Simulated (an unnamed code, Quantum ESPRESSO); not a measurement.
**CdSe (001), wurtzite: biaxial strain and the free axis**

A thin film takes the in-plane lattice of its substrate and is free along the normal. How do the free axis and the stress follow the misfit? The strained cell has c along the film normal; unstrained it is a = 4.2992 Å, b = 4.2992 Å, c = 7.0157 Å, α = 90.00°, β = 90.00°, γ = 120.00°, with 4 atoms.

Calculated with Quantum ESPRESSO 7.5, PBEsol, GBRV 1.5 ultrasoft potentials, cutoff 680 eV, Fermi–Dirac smearing 0.02 eV, k-mesh 8×8×4, no spin polarisation, no spin-orbit coupling.

Relaxed positions at 0 %:

```
atom       x       y       z
  Cd  0.3333  0.6667  0.0002
  Cd  0.6667  0.3333  0.5002
  Se  0.6667  0.3333  0.1244
  Se  0.3333  0.6667  0.6244
```

```
ε∥ (%)   a (Å)   c (Å)  ε⊥ (%)  σ (GPa, tension positive)
    −3  4.1702  7.2173   2.873                      −2.55
    −2  4.2132  7.1505   1.921                      −1.68
    −1  4.2562  7.0836   0.968                      −0.82
     0  4.2992  7.0157   0.000                       0.01
     2  4.3852  6.8813  −1.916                       1.58
     3  4.4282  6.8126  −2.895                       2.32
```

**Question.** A film of this kind shows the reflection with d = c/6 at 2θ = 83.373° (Cu Kα1, λ = 1.5406 Å). What are its in-plane strain and stress?

Least squares with y = y0 + y1 ε + y2 ε² (ε in %) gives ε⊥ = 0.006 + (−0.9608) ε + (−0.0017) ε² and σ = 0.01 + (0.813) ε + (−0.014) ε² GPa. The linear terms put the ratio of free to applied strain at −0.961 and the biaxial modulus at 81 GPa.

Bragg's law gives c = 6λ/(2 sin θ) = 6.9495 Å, so ε⊥ = −0.944 %. Solving the quadratic for the root near zero gives ε∥ = 0.99 % and σ = 0.80 GPa. The run was made at +1 % and its stress is 0.81 GPa.

With c as the unique axis, zero normal stress gives ε⊥/ε∥ = −2C13/C33 for relaxed atoms, so 2C13/C33 is about 0.96.

The negative ε² term means that the crystal stiffens in compression and softens in tension.

The same fit over all rows at other levels or in other programs gives the strain ratio = −0.913 with PBEsol (unnamed code).

Wall times in the study that this comes from, which may hold more runs than are used here (PBEsol, CdSe, 4 atoms, k-mesh 8×8×4), on shared hosts:

| program | run | cutoff | hardware | runs | wall time |
| --- | --- | --- | --- | --- | --- |
| unnamed code | cell relaxation | 600 eV | 4 threads of Arm Neoverse V1 | 1 | 16 s |
| unnamed code | cell relaxation and bands | 600 eV | 4 threads of Arm Neoverse V1 | 7 | 20 to 34 s each |

[Logs are printed without paths, hosts, clocks, repeated set-up lines and the standing remarks that a program may print on its own settings, such as how far it seeks lower states.]
